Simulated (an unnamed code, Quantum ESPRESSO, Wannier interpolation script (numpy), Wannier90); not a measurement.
# Berry curvature and Hall response of 1 ML V on Ir(111), fcc site, 1 substrate layers, part 3 of 3

Aim: the intrinsic anomalous Hall and Nernst conductivities of 1 ML V on Ir(111), fcc site, 1 substrate layers, and how far they are converged.

Quantum ESPRESSO and Wannier90; PBE, plane waves, spinors with spin–orbit coupling; Wannier interpolation.

So far. Step 2 (SCF on spinors): The run ends ferromagnetic; some typed moments changed sign, turned or fell under 0.15 μB.

### Step 9. Sums over the zone

Level of this step: Wannier interpolation of PBE plane-wave DFT on spinors with spin-orbit coupling, PseudoDojo norm-conserving fully relativistic potentials; rigid bands, intrinsic parts; majority spin along the axis (Wannier interpolation script (numpy)).

The Berry curvature peaks sharply where spin–orbit coupling splits states near the Fermi energy, so the sum is repeated on finer meshes, and a temperature smooths the occupation step.

A script takes Wannier90's subspace and gauge as they are, with no iterations of its own, and reads the exact spin matrices. Pairs of states closer than 0.02 eV are damped in the spin and orbital sums (the key broadening serves the optics alone). Meshes are rounded to multiples of the Wannier mesh, and the results are averaged over the point group, which imposes its zeros and equalities. The key l_leaves_out drops the listed p shells from the orbital operator. The cell holds 16.2 Å along the normal, vacuum included. Logs give S/cm of that cell; tables and results give the sheet's conductance, and components with a current or field along the normal have no meaning. The axis is that of the majority spin, which the programs print as a positive magnetization.

Input file berry.in:

```
seed = w
model = wannier90
reduce_mesh = true
fermi_energy = 2.42881
temperature = 100
threads = 2
electrons = 14
moments = -0.000 -0.000 -0.084  -0.000 0.000 0.908
meshes = 54 54 1  114 114 1  168 168 1
outer_window = -5.99 42.08
frozen_window = -5.99 5.43
l_leaves_out = 2 5  # p shells of the metals
broadening = 0.2
plane = -0.5 -0.5 -0.0  1 0 0  0 1 0
plane_points = 61
node_window = 0.2
node_mesh = 14
```

Started as:

```console
$ python berry.py berry.in
```

Output:

```text
Wannier interpolation of Berry-phase quantities

 bands 160, functions 36, k-points 36 (6 6 1), neighbours 8
 states in the outer window: 126 to 159; frozen: 20 to 26
 subspace: Omega_I = 28.6289 A^2 [...]; least singular value of the projections 1.02e-02; [...]; share on the trial orbitals 0.9331
 total spread 33.5733 A^2
   n      centre (A)                     spread (A^2)
   1    0.4713    0.3014    7.4980     1.1335
   2    0.4672    0.2981    7.5175     1.1399
   3    0.2619    0.4121    6.3960     1.1961
   4    0.2959    0.3915    6.4026     1.2041
   5   -0.4850    0.2887    7.4959     1.1334
   6   -0.4809    0.2815    7.5184     1.1387
[...]
sums are averaged over 6 operations of the point group (3 with time reversal)
 Fermi level of the model for 14 electrons at 100 K: 2.4456 eV (+17 meV from the typed one)
 model ready after 5 s

 anomalous Hall conductivity at the Fermi level (S/cm)
   mesh            T = 0: yz          zx          xy    |  T: yz          zx          xy       seconds   points summed
   54   54    1          0.0         0.0        78.4  |         0.0         0.0      -518.9       3.5      2916
  114  114    1          0.0         0.0      -170.0  |         0.0         0.0      -237.5       3.0      2520
  168  168    1          0.0         0.0         0.7  |         0.0         0.0       -45.9       6.2      5220
 mesh 54 54 1: spin Hall z:xy x:yz y:zx     -82.6      12.6      -1.5; orbital    1233.6    -246.7     290.2; Nernst   0.000   0.000   6.835
 mesh 114 114 1: spin Hall z:xy x:yz y:zx     -59.6      19.5     -26.7; orbital    1291.3    -249.4     169.9; Nernst   0.000   0.000   4.038
 mesh 168 168 1: spin Hall z:xy x:yz y:zx     -23.9      18.3     -31.8; orbital    1292.6    -248.2     194.8; Nernst   0.000   0.000   0.286
 largest part removed by the averaging on the shifted mesh 54 54 1 (noise of model and mesh): ahc 37, shc 222, ohc 140

 at the Fermi level, T = 100 K: states below 14.001, density of states 2.232 /eV a cell
 anomalous Nernst conductivity yz zx xy (A/(m K)):     0.000     0.000     0.286
 plasma energies xx yy zz (eV):    2.933    2.933    0.000
 spin moment of the model (muB):    0.000    0.000    1.201
 orbital moment about the atoms (muB):   0.0000   0.0000  -0.0397
 spin Hall conductivity ((hbar/e) S/cm); rows current, columns field
   x       183.1        0.0        0.0
             0.0     -183.1       18.3
             0.0       31.8        0.0
   y         0.0     -183.1      -18.3
          -183.1        0.0        0.0
           -31.8        0.0        0.0
   z         0.0      -23.9        0.0
            23.9        0.0        0.0
             0.0        0.0        0.0
 orbital (atom-centred) Hall conductivity ((hbar/e) S/cm); rows current, columns field
   x       200.7        0.0        0.0
             0.0     -200.7     -248.2
             0.0     -194.8        0.0
   y         0.0     -200.7      248.2
          -200.7        0.0        0.0
           194.8        0.0        0.0
   z         0.0     1292.6        0.0
         -1292.6        0.0        0.0
             0.0        0.0        0.0
 Berry curvature dipole D_ab:   0.0000  -0.1739   0.0000   0.1739   0.0000   0.0000   0.0000   0.0000   0.0000

[...]
curvature map on 61 x 61 points: largest |Omega| x y z (A^2)       57.8       66.1      485.9

 touching points of neighbouring bands within 0.2 eV: 0 found (1 s; the search isn't exhaustive)
    k (fractional)              lower band  E-EF (eV)  Chern number

 done after 21 s
```

Wall time 21 s (2 threads of Arm Neoverse V2, shared host); peak memory 0.59 GiB; 36 s of CPU time.

The model follows the run's bands within 1.5 eV of the Fermi energy to 6.3 meV r.m.s. and 51 meV at worst, inside the 50 and 400 meV that were set as limits.

On the meshes from coarse to fine the Hall conductance at 100 K reads -2.169, -0.993 and -0.192 e²/h. The last step changes it by about 417 %, so the sum is not converged.

On the meshes from coarse to fine the spin Hall component z:xy at 100 K reads -0.345, -0.249 and -0.100 (hbar/e) e²/h. The value is small, and the last step changes it by about 0.1.

T = 100 K, mesh [168, 168, 1]. Anomalous Hall conductivity, xy against shift of the Fermi energy, zero at the neutral filling:

| shift of the Fermi energy (eV) | anomalous Hall conductivity, xy (e²/h) |
| --- | --- |
| -1.50 | -1.48 |
| -1.40 | -1.83 |
| -1.35 | -1.28 |
| -1.25 | -0.178 |
| -1.20 | 1.45 |
| -1.10 | 1.22 |
| -1.00 | -0.76 |
| -0.95 | -0.023 |
| -0.85 | 0.213 |
| -0.75 | -0.3 |
| -0.70 | 0.094 |
| -0.60 | -0.099 |
| -0.55 | 0.63 |
| -0.45 | 3.40 |
| -0.35 | 1.67 |
| -0.30 | 1.19 |
| -0.20 | 1.69 |
| -0.10 | 1.29 |
| -0.05 | 0.658 |
| 0.00 | -0.192 |
| 0.05 | -1.41 |
| 0.10 | -0.493 |
| 0.20 | 0.115 |
| 0.30 | 0.252 |
| 0.35 | 0.066 |
| 0.45 | -0.294 |
| 0.55 | -0.903 |
| 0.60 | -1.26 |
| 0.70 | -0.397 |
| 0.75 | -0.877 |
| 0.85 | -0.936 |
| 0.95 | -1.16 |
| 1.00 | -1.24 |
| 1.10 | -1.66 |
| 1.20 | -2.53 |
| 1.25 | -1.93 |
| 1.35 | -2.10 |
| 1.40 | -2.29 |
| 1.50 | -3.53 |

T = 100 K, mesh [168, 168, 1]. Spin Hall conductivity, z:xy against shift of the Fermi energy, zero at the neutral filling:

| shift of the Fermi energy (eV) | spin Hall conductivity, z:xy ((hbar/e) e²/h) |
| --- | --- |
| -1.50 | 0.418 |
| -1.40 | 0.099 |
| -1.35 | 0.11 |
| -1.25 | 0.066 |
| -1.20 | -0.224 |
| -1.10 | -0.897 |
| -1.00 | -0.301 |
| -0.95 | -0.015 |
| -0.85 | 0.983 |
| -0.75 | 0.559 |
| -0.70 | 0.844 |
| -0.60 | 0.42 |
| -0.55 | 0.004 |
| -0.45 | 0.061 |
| -0.35 | 0.457 |
| -0.30 | 0.438 |
| -0.20 | 0.466 |
| -0.10 | 0.353 |
| -0.05 | 0.186 |
| 0.00 | -0.1 |
| 0.05 | -0.623 |
| 0.10 | -0.533 |
| 0.20 | -0.734 |
| 0.30 | -0.645 |
| 0.35 | -0.681 |
| 0.45 | -0.258 |
| 0.55 | 0.024 |
| 0.60 | 0.299 |
| 0.70 | 0.185 |
| 0.75 | 0.099 |
| 0.85 | 0.013 |
| 0.95 | 0.203 |
| 1.00 | 0.327 |
| 1.10 | 0.771 |
| 1.20 | 1.36 |
| 1.25 | 1.02 |
| 1.35 | 0.34 |
| 1.40 | 0.176 |
| 1.50 | -0.265 |

Sign(Ω) log10(1 + |Ω|/Å²), Ω along z of the filled states over k along [1.0, 0.0, 0.0] and k along [0.0, 1.0, 0.0].

Values, 12 rows by 16 columns, each cell a mean:
```
-0.35  0.34 -0.08 -0.34 -0.43 -0.23  0.09  0.04 -0.36 -0.68 -0.18  0.38  0.64  0.04 -0.52 -0.55
-0.26  0.05 -0.26 -0.44 -0.93 -0.59 -0.59 -0.26 -0.02 -0.27 -0.19  0.20  0.89  0.65  0.05 -0.26
 0.29  0.23  0.19  0.04 -0.51 -0.67 -0.59 -0.25  0.15  0.27  0.24  0.48  0.97  0.89  0.85  0.53
 0.37  0.45  0.84  0.60  0.12 -0.33 -0.43 -0.25  0.31  0.79  0.68  0.38  0.46  0.20  0.12  0.37
-0.07  0.31  0.72  0.51  0.48 -0.15 -0.42 -0.43 -0.13  0.45  0.34  0.94  0.27 -0.06 -0.46 -0.41
-0.40  0.12  0.20  0.46  0.33 -0.08 -0.72 -0.47 -0.58 -0.29  0.25  0.41  0.28  0.01 -0.25 -0.47
 0.17  0.32 -0.25 -0.22 -0.35 -0.26 -0.40 -0.49 -0.43 -0.73 -0.24 -0.27 -0.16 -0.46 -0.08  0.11
 0.27  0.31 -0.06 -0.37 -1.00 -0.67 -0.45 -0.25 -0.37 -0.36 -0.17 -0.44 -0.76 -0.74 -0.42 -0.04
-0.44 -0.22 -0.28 -0.52 -0.47 -0.64 -0.75 -0.28  0.28  0.43  0.37 -0.03 -0.62 -0.73 -0.59 -0.43
-0.59 -0.84 -0.87 -0.96 -0.53 -0.32 -0.37 -0.19  0.27  0.79  0.32  0.76  0.28 -0.54 -0.33 -0.35
 0.12 -0.16 -0.65 -0.86 -0.29  0.04  0.13  0.05  0.12  0.37  0.64  0.65  0.29  0.06  0.00  0.18
 0.35  0.38 -0.15 -0.67 -0.44  0.05  0.66 -0.04 -0.23 -0.21  0.15  0.37  0.27 -0.04 -0.28 -0.16
```
Columns: k along [1.0, 0.0, 0.0] from -0.5 to 0.5; rows upwards: k along [0.0, 1.0, 0.0] from -0.5 to 0.5.

### Step 10. Summary of results

| Quantity | Value |
| --- | --- |
| state | ferromagnetic |
| anomalous Hall conductivity at 100 K, σ_xy | -0.192 e²/h |
| anomalous Nernst conductivity at 100 K | 0.46 nA/K, in doubt |
| spin Hall conductivity z:xy (spin:current,field) at 100 K | -0.1 (hbar/e) e²/h |
| Wannier functions | 36, miss along the path 6.3 meV r.m.s. near the Fermi energy |

What this shows: At 100 K the intrinsic Hall conductivity of the sheet is -0.192 e²/h (in doubt, see below). The spin Hall conductivity z:xy is -0.1 (hbar/e) e²/h. In doubt: the Hall value (not converged in the mesh; on the coarsest mesh the averaging over the point group removed a part that isn't small against it), the Nernst value (not converged in the mesh) and the spin Hall value (not converged in the mesh; on the coarsest mesh the averaging over the point group removed a part that isn't small against it). A shift of the Fermi energy by ±0.1 eV moves the largest component between -1.41 and 1.29 e²/h, so doping, disorder or another functional can change it much. The curve is so steep there that the model's miss of 6.3 meV alone stands for about 0.13 e²/h. The curvature is concentrated in small spots (up to 486 Å² on the map), which is why the sums need dense meshes. In the results only the spin Hall component with the spin along the moments is given; where spin–orbit splittings are small, it also hangs on the damping of close pairs (0.02 eV here). Only the intrinsic part is computed; wherever there are carriers, scattering adds side-jump and skew parts of either sign. The typed pattern was not held in full, so the values belong to the state that it reached, which need be neither the lowest nor the measured one. The atoms were not relaxed.

[Logs and program files are shortened in this print: banners, set-up blocks, solver, clock and traceback lines can be left out without a mark of their own.]

[Logs are printed without paths, hosts, clocks, repeated set-up lines and the standing remarks that a program may print on its own settings, such as how far it seeks lower states.]

[Hosts, paths, dates, database ids (printed as entryN), source tags and the programs' standing remarks are cut or masked in the printed files.]

[Where a cell is said to come from a database of computed structures, the database is the Materials Project.]

[Lattice constants of own cells that a recipe calls measured were typed without a cited source.]

[This study's Quantum ESPRESSO runs used version 7.5.]
